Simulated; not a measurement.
**Simulated STM of graphene on Co(0001)**

Wanted: filled- and empty-state images of graphene on Co(0001).

Program: an electronic-structure code. Level of theory: plane-wave DFT, PBE-D3(BJ), built-in PAW, in the first sound run; inputs show where later runs differ. Results are calculated unless marked as measured.

This is a report of a sequence of runs, with most program output left out.

### Step 1. The structure

The cell holds 6 atoms: 4 Co and 2 C. Cell: a = 2.467 Å, b = 2.467 Å, c = 25.407 Å, α = 90.0°, β = 90.0°, γ = 120.0°. Vacuum lies along c.

### Step 2. Relaxing the slab

The structure is relaxed first, because levels and dipoles at a surface follow the positions of the outer atoms.

Contents of input.yaml:

```yaml
crystal:
  lattice:
    - [2.467, 0.0, 0.0]
    - [-1.2335, 2.1364846711, 0.0]
    - [0.0, 0.0, 25.40683]
  atoms:
    - { symbol: Co, position: [0.33333333, 0.66666667, 0.3345557081], spin: 1.7 }
    - { symbol: Co, position: [0.0, 0.0, 0.4146762898], spin: 1.7 }
    - { symbol: Co, position: [0.33333333, 0.66666667, 0.4947968715], spin: 1.7 }
    - { symbol: Co, position: [0.0, 0.0, 0.5749174533], spin: 1.7 }
    - { symbol: C, position: [0.0, 0.0, 0.6654442919] }
    - { symbol: C, position: [0.66666666, 0.33333334, 0.6654442919] }
magnetization:
  spin_polarized: true
kpoints:
  mp_grid: { grid: [13, 13, 1] }
hamiltonian:
  xc: pbe
  dispersion: d3bj
scf:
  occupations: { method: fermi_dirac, width: 0.1 }
  convergence: { dr2_threshold: 1.0e-08 }
efield:
  axis: 3
  dipole_correction: true
  ramp_position: 0.97
  ramp_width: 0.06
relax:
  f_tol: 0.015
  max_steps: 90
  constraints: [{ sites: [0, 1] }]
output:
  write_potential: true
  write_density: true
  volumetric_format: npy
```

Started as:

```bash
dft run input.yaml --threads 4 --pin off --max-ram 6144MiB --backend cpu --events-out ev --progress --plain --runs-dir out
```

Elapsed: 32 s, on 4 threads of INTEL XEON PLATINUM 8581C at 2.10GHz (Emerald Rapids), shared host; peak memory 0.65 GiB; 2 min of CPU time.

Relaxation path:

```tsv
step	energy less that of the first step (eV)	largest force component (eV/Å)
1	0.0000	0.5240
2	-0.0271	0.3159
3	-0.0488	0.2515
4	-0.0529	0.0413
5	-0.0530	0.0020
```

Forces are held to the 6 operations that the run works with; a distortion that breaks them can't arise in this run.

The atoms that moved most (Å):

```tsv
atom	dx	dy	dz	length
C6	0.000	0.000	-0.286	0.286
C5	0.000	0.000	-0.270	0.270
Co4	0.000	0.000	-0.105	0.105
Co3	0.000	0.000	-0.015	0.015
```

The relaxed structure:

```cif
data_structure
_symmetry_space_group_name_H-M 'P 1'
_symmetry_Int_Tables_number 1
_cell_length_a 2.4670
_cell_length_b 2.4670
_cell_length_c 25.4068
_cell_angle_alpha 90.000
_cell_angle_beta 90.000
_cell_angle_gamma 120.000
_cell_volume 133.91
loop_
_atom_site_label
_atom_site_type_symbol
_atom_site_fract_x
_atom_site_fract_y
_atom_site_fract_z
_atom_site_occupancy
Co1 Co 0.33333 0.66667 0.33456 1
Co2 Co 0.00000 0.00000 0.41468 1
Co3 Co 0.33333 0.66667 0.49421 1
Co4 Co 0.00000 0.00000 0.57080 1
C5 C 0.00000 0.00000 0.65481 1
C6 C 0.66667 0.33333 0.65421 1
```

This step gave:

```
energy at zero smearing        : -21006.6831 eV
total moment                   : 6.440 μB
site moments                   : 1.805, 1.697, 1.640, 1.563, -0.02680, 0.02612 μB
work function, upper face      : 3.426 eV
work function, lower face      : 5.068 eV
dipole along the normal        : 0.04782 e·Å
step between the vacuum levels : -1.642 eV
```

Site moment by atom:

```tsv
atom	site moment (μB)
Co1	1.80
Co2	1.70
Co3	1.64
Co4	1.56
C5	-0.03
C6	0.03
```

The relaxation took 5 steps and lowered the energy by 0.053 eV; the largest force on the free atoms ends at 0.0020 eV/Å.

The work function of the upper face is 3.43 eV.

### Step 3. Band densities for the images

This step: plane-wave DFT, PBE-D3(BJ), built-in PAW; Tersoff-Hamann images.

In the Tersoff-Hamann model the current follows the density of the states between the Fermi level and the bias, at the tip's place. That density is a faint tail, so the mesh is dense, empty bands are added and converged tightly, and narrow windows give the spectrum.

Contents of input.yaml:

```yaml
crystal:
  lattice:
    - [2.467, 0.0, 0.0]
    - [-1.2335, 2.1364846711, 0.0]
    - [0.0, 0.0, 25.40683]
  atoms:
    - { symbol: Co, position: [0.3333333333, 0.6666666667, 0.3345557081], spin: 1.7 }
    - { symbol: Co, position: [0.0, 0.0, 0.4146762898], spin: 1.7 }
    - { symbol: Co, position: [0.3333333333, 0.6666666667, 0.4942071549], spin: 1.7 }
    - { symbol: Co, position: [0.0, 0.0, 0.5708010084], spin: 1.7 }
    - { symbol: C, position: [0.0, 0.0, 0.6548081983] }
    - { symbol: C, position: [0.6666666667, 0.3333333333, 0.6542053809] }
magnetization:
  spin_polarized: true
kpoints:
  mp_grid: { grid: [30, 30, 1] }
hamiltonian:
  xc: pbe
  dispersion: d3bj
scf:
  occupations: { method: fermi_dirac, width: 0.05 }
  convergence: { dr2_threshold: 1.0e-09 }
  n_extra_bands: 15
efield:
  axis: 3
  dipole_correction: true
  ramp_position: 0.97
  ramp_width: 0.06
output:
  band_densities:
    - { e_range: [-0.3, 0] }
    - { e_range: [-1.0, 0] }
    - { e_range: [-2.0, 0] }
    - { e_range: [0, 0.3] }
    - { e_range: [0, 1.0] }
    - { e_range: [0, 2.0] }
    - { e_range: [-2.0, -1.8] }
    - { e_range: [-1.8, -1.6] }
    - { e_range: [-1.6, -1.4] }
    - { e_range: [-1.4, -1.2] }
    - { e_range: [-1.2, -1.0] }
    - { e_range: [-1.0, -0.8] }
    - { e_range: [-0.8, -0.6] }
    - { e_range: [-0.6, -0.4] }
    - { e_range: [-0.4, -0.2] }
    - { e_range: [-0.2, 0.0] }
    - { e_range: [0.0, 0.2] }
    - { e_range: [0.2, 0.4] }
    - { e_range: [0.4, 0.6] }
    - { e_range: [0.6, 0.8] }
    - { e_range: [0.8, 1.0] }
    - { e_range: [1.0, 1.2] }
    - { e_range: [1.2, 1.4] }
    - { e_range: [1.4, 1.6] }
    - { e_range: [1.6, 1.8] }
    - { e_range: [1.8, 2.0] }
  band_residual_tolerance: 0.0001
  dos: { projected: true, e_range: [-5, 4] }
  write_potential: true
  write_density: true
  volumetric_format: npy
```

Wall time 44 s (4 threads); peak memory 1.5 GiB.

Numbers from this step:

```
energy at zero smearing        : -21006.6817 eV
total moment                   : 6.408 μB
site moments                   : 1.791, 1.693, 1.640, 1.558, -0.02743, 0.02644 μB
work function, upper face      : 3.415 eV
work function, lower face      : 5.083 eV
dipole along the normal        : 0.04859 e·Å
decay constant at -0.3 V       : 1.062 Å⁻¹
decay constant at -1 V         : 1.154 Å⁻¹
decay constant at -2 V         : 1.200 Å⁻¹
decay constant at +0.3 V       : 1.087 Å⁻¹
decay constant at +1 V         : 1.013 Å⁻¹
decay constant at +2 V         : 0.8900 Å⁻¹
step between the vacuum levels : -1.668 eV
```

Tip height over the top atom over a1 and a2. Constant current at the density 2.800e-04 e/Å^3, sample bias +2 V, tip polarisation 0.4 along the up spin.

Ten even steps from '_' (2.983 Å) to '@' (3.020 Å):
```
@@@@%%##**==--::::::::--==**##%%@@@@
@@%%##**++--::......::--++**##%%@@@@
%%##**++--::........::--++**##%%%%%%
##**++--::..______..::--++**########
++==--::..________..::--==++**####**
==--::..__________..::--==++++++++++
--::....________....::--====++++====
::::....______....::::--==========--
::::............::::----------------
::::::::::::::::::------------------
------------------------------------
====++++++========------::------====
++********++++====------------====++
##########**++++==----------==++++**
%%%%%%%%####++++==--------==++++####
@@@@@@%%####++====------====++####%%
@@@@@@%%##**++==--------==++**##%%@@
@@@@@@%%##++==--::::::--==++##%%@@@@
```
Columns: a1 from 0 to 0.944; rows upwards: a2 from 0 to 0.944.

Tip height over the top atom over a1 and a2. Constant current at the density 1.637e-05 e/Å^3, sample bias -0.3 V.

Values in Å, 12 rows by 16 columns, each cell a mean:
```
3.012 3.010 3.007 3.003 2.998 2.994 2.991 2.990 2.990 2.992 2.995 3.000 3.004 3.008 3.011 3.012
3.009 3.006 3.002 2.996 2.991 2.987 2.984 2.983 2.985 2.989 2.994 2.999 3.004 3.008 3.010 3.010
3.005 3.000 2.994 2.988 2.982 2.979 2.977 2.979 2.982 2.988 2.994 3.000 3.005 3.007 3.009 3.008
3.000 2.995 2.989 2.983 2.978 2.975 2.976 2.978 2.984 2.990 2.996 3.001 3.006 3.008 3.007 3.005
2.997 2.991 2.985 2.980 2.977 2.977 2.979 2.983 2.989 2.995 3.000 3.004 3.007 3.007 3.006 3.002
2.995 2.990 2.986 2.982 2.981 2.982 2.985 2.989 2.995 3.000 3.004 3.007 3.008 3.007 3.005 3.001
2.996 2.993 2.990 2.988 2.989 2.990 2.994 2.997 3.002 3.005 3.007 3.008 3.008 3.007 3.004 3.001
2.999 2.997 2.996 2.995 2.996 2.998 3.000 3.003 3.006 3.008 3.009 3.009 3.008 3.007 3.005 3.002
3.004 3.003 3.003 3.003 3.004 3.005 3.006 3.007 3.008 3.008 3.009 3.008 3.008 3.007 3.006 3.005
3.008 3.008 3.008 3.008 3.008 3.008 3.007 3.007 3.007 3.007 3.007 3.007 3.007 3.008 3.008 3.008
3.011 3.011 3.011 3.009 3.008 3.007 3.005 3.004 3.003 3.003 3.003 3.005 3.006 3.008 3.009 3.010
3.012 3.012 3.010 3.008 3.005 3.002 3.000 2.998 2.997 2.998 3.000 3.002 3.005 3.008 3.010 3.012
```
Columns: a1 from 0 to 0.944; rows upwards: a2 from 0 to 0.944.

Tip height over the top atom over a1 and a2. Constant current at the density 1.815e-05 e/Å^3, sample bias -0.3 V, tip polarisation 0.4 along the up spin.

Ten even steps from '0' (2.975 Å) to '9' (3.013 Å):
```
998876544445678899
988764332334678899
887543211234578899
876431101134678898
764310000134678888
653210001235678887
643100001346778877
542110112456788876
543211234567788776
543333345677888776
654444566778888776
666566677788888777
777777778888888877
888888888888888888
888888888777788888
999998877777778899
999988776666778899
999887665556678899
```
Columns: a1 from 0 to 0.944; rows upwards: a2 from 0 to 0.944.

Tip height over the top atom over a1 and a2. Constant current at the density 8.105e-05 e/Å^3, sample bias -2 V, tip polarisation 0.4 along the up spin.

Values in Å, 12 rows by 16 columns, each cell a mean:
```
3.020 3.017 3.010 3.003 2.994 2.986 2.980 2.977 2.978 2.982 2.989 2.997 3.005 3.013 3.018 3.020
3.016 3.009 3.000 2.989 2.978 2.969 2.962 2.961 2.965 2.973 2.983 2.995 3.005 3.013 3.018 3.019
3.007 2.997 2.984 2.970 2.958 2.949 2.946 2.949 2.958 2.970 2.984 2.997 3.007 3.014 3.017 3.015
3.000 2.987 2.973 2.959 2.948 2.941 2.942 2.948 2.962 2.976 2.990 3.002 3.011 3.016 3.016 3.011
2.994 2.979 2.965 2.953 2.946 2.944 2.949 2.960 2.975 2.989 3.002 3.011 3.017 3.018 3.015 3.006
2.991 2.978 2.966 2.958 2.954 2.957 2.964 2.975 2.990 3.002 3.012 3.018 3.021 3.019 3.014 3.004
2.993 2.983 2.976 2.972 2.972 2.977 2.986 2.996 3.007 3.016 3.022 3.024 3.024 3.020 3.014 3.004
2.998 2.992 2.987 2.987 2.989 2.994 3.001 3.009 3.017 3.022 3.026 3.026 3.024 3.020 3.014 3.006
3.006 3.004 3.003 3.004 3.006 3.010 3.014 3.018 3.022 3.024 3.025 3.024 3.022 3.019 3.015 3.010
3.013 3.013 3.013 3.013 3.014 3.016 3.018 3.019 3.019 3.020 3.020 3.020 3.019 3.018 3.016 3.015
3.020 3.020 3.019 3.017 3.016 3.014 3.012 3.010 3.009 3.009 3.010 3.011 3.013 3.015 3.017 3.019
3.022 3.021 3.018 3.014 3.009 3.004 3.000 2.997 2.996 2.997 3.000 3.004 3.009 3.014 3.018 3.020
```
Columns: a1 from 0 to 0.944; rows upwards: a2 from 0 to 0.944.

Density over a1 and a2. Constant height 4.5 Å over the top atom, sample bias -2 V, tip polarisation 0.4 along the up spin.

Ten even steps from '0' (2.17 × 1e-6 e/Å³) to '9' (2.22 × 1e-6 e/Å³):
```
887765544445567788
877654333334567788
876543211234567888
765421101124567888
754310000134578888
653210001235678887
643100001346788887
543110113457899987
543211234578999987
543323345789999987
654444567899999987
655555678999999987
766667789999999987
777778889999999888
877888889999998888
888888888888888888
888888777777778888
888877665556677888
```
Columns: a1 from 0 to 0.944; rows upwards: a2 from 0 to 0.944.

Local density of states 4 A over the top atom against energy, zero at the Fermi level; values in e/(Å³ eV):

```tsv
energy (eV)	mean over the cell	over C (atom 5)	over Co (atom 4)
-1.90	7.4e-7	8.2e-7	8.2e-7
-1.70	1.1e-6	1.2e-6	1.2e-6
-1.50	1.2e-6	1.5e-6	1.5e-6
-1.30	2.1e-6	2.2e-6	2.2e-6
-1.10	3.5e-6	3.5e-6	3.5e-6
-0.90	3.3e-6	3.5e-6	3.5e-6
-0.70	3.2e-6	3.2e-6	3.2e-6
-0.50	4.9e-6	4.8e-6	4.8e-6
-0.30	4.0e-6	4.0e-6	4.0e-6
-0.10	6.9e-6	6.9e-6	6.9e-6
0.10	4.3e-6	4.4e-6	4.4e-6
0.30	9.1e-6	9.2e-6	9.2e-6
0.50	1.9e-5	1.9e-5	1.9e-5
0.70	9.4e-6	9.4e-6	9.4e-6
0.90	2.5e-5	2.5e-5	2.5e-5
1.10	3.1e-5	3.1e-5	3.1e-5
1.30	3.3e-5	3.3e-5	3.3e-5
1.50	4.5e-5	4.5e-5	4.5e-5
1.70	3.0e-5	3.1e-5	3.1e-5
1.90	5.1e-5	5.1e-5	5.1e-5
```

Table of spin polarisation of the vacuum states at 4 A by energy, zero at the Fermi level:

```tsv
energy (eV)	mean over the cell	over C (atom 5)	over Co (atom 4)
-1.90	0.343	0.290	0.290
-1.70	-0.303	-0.327	-0.327
-1.50	-0.417	-0.491	-0.491
-1.30	0.294	0.263	0.263
-1.10	0.458	0.463	0.463
-0.90	0.279	0.248	0.248
-0.70	0.487	0.460	0.460
-0.50	0.939	0.936	0.936
-0.30	0.490	0.476	0.476
-0.10	0.164	0.168	0.168
0.10	0.853	0.853	0.853
0.30	0.283	0.291	0.291
0.50	-0.462	-0.451	-0.451
0.70	-0.208	-0.195	-0.195
0.90	-0.172	-0.160	-0.160
1.10	-0.581	-0.570	-0.570
1.30	-0.419	-0.416	-0.416
1.50	-0.259	-0.261	-0.261
1.70	-0.243	-0.243	-0.243
1.90	-0.388	-0.394	-0.394
```

States from 0 to 1 eV. Planar mean of the window's density against height over the top atom:

```tsv
height over the top atom (Å)	planar mean of the window's density (e/Å³)
1.50	0.00333
1.75	0.00178
2.00	9.8e-4
2.25	5.5e-4
2.50	3.1e-4
2.75	1.8e-4
3.00	1.1e-4
3.25	6.2e-5
3.50	3.7e-5
3.75	2.2e-5
4.00	1.3e-5
4.25	8.1e-6
4.50	4.9e-6
4.75	3.0e-6
5.00	1.8e-6
5.25	1.1e-6
5.50	7.0e-7
5.75	4.3e-7
6.00	2.7e-7
6.25	1.7e-7
6.50	1.1e-7
6.75	6.6e-8
7.00	4.1e-8
```

Projected DOS per atom over height of the atomic layer and energy from the Fermi level. Layers: Co Co Co Co C2 from below.

Ten even steps from '_' (0.04 states/eV) to '@' (3.07 states/eV), each cell a mean:
```
__________
__________
__________
__________
__________
..__....__
::----::__
++++++==__
==--::--__
--::::::__
----::--__
##%%@@%%__
@@%%####__
%%++++##__
**======__
%%##**##__
##++****__
--====--__
==++++==__
::------__
::--==--__
..::::::__
```
Columns: height of the atomic layer (Å) from 8.5 to 16.6; rows upwards: energy from the Fermi level (eV) from -4.97 to 3.92.

Spin density in the ca plane at fractional y = 0.000, with atoms of Co and C within 0.2 Å of it.

Values in e/Å³, 5 rows by 16 columns, each cell a mean:
```
0.0 0.0 0.5 1.2 0.0 0.0 0.5 1.1 0.0 0.0 0.0 0.0 0.0 0.0 0.0 0.0
0.0 0.0 0.0 0.1 0.0 0.1 0.0 0.1 0.0 0.0 0.0 0.0 0.0 0.0 0.0 0.0
0.1 0.1 0.0 0.0 0.0 0.1 0.0 0.0 0.0 0.0 0.0 0.0 0.0 0.0 0.0 0.0
0.0 0.0 0.1 0.3 0.0 0.0 0.1 0.2 0.0 0.0 0.0 0.0 0.0 0.0 0.0 0.0
0.0 0.0 0.9 2.1 0.0 0.0 0.9 2.0 0.0 0.0 0.0 0.0 0.0 0.0 0.0 0.0
```
Columns run along c (16.0 Å, from fractional 0.30 to 0.93 of the cell), rows up along a (2.5 Å). Atoms in or near the plane, at fractional coordinates: Co at (0.41, 0.00), Co at (0.57, 0.00), C at (0.65, 0.00).

Band density in the ca plane at fractional y = 0.000, with atoms of Co and C within 0.2 Å of it.

Ten steps, logarithmic in the rise over the least value, from '0' (0.00 Å⁻³) to '9' (0.59 Å⁻³), each cell a mean:
```
11111136873111001268720010100000000000000000
11221124542111111245420000000000000000000000
12221112221112211122210000000000000000000000
22332111110112321011100000000000000000000000
22321111211112221111110000000000000000000000
12221113432111111233320000000000000000000000
11111125763111101267620000000000000000000000
11111137983100001279720011100000000000000000
```
Columns run along c (16.0 Å, from fractional 0.30 to 0.93 of the cell), rows up along a (2.5 Å). Atoms in or near the plane, at fractional coordinates: Co at (0.41, 0.00), Co at (0.57, 0.00), C at (0.65, 0.00).

(Part 1 of 2 ends here.)

[Logs are printed without paths, hosts, clocks, repeated set-up lines and the standing remarks that a program may print on its own settings, such as how far it seeks lower states.]

[Hosts, paths, dates, database ids (printed as entryN), source tags and the programs' standing remarks are cut or masked in the printed files.]
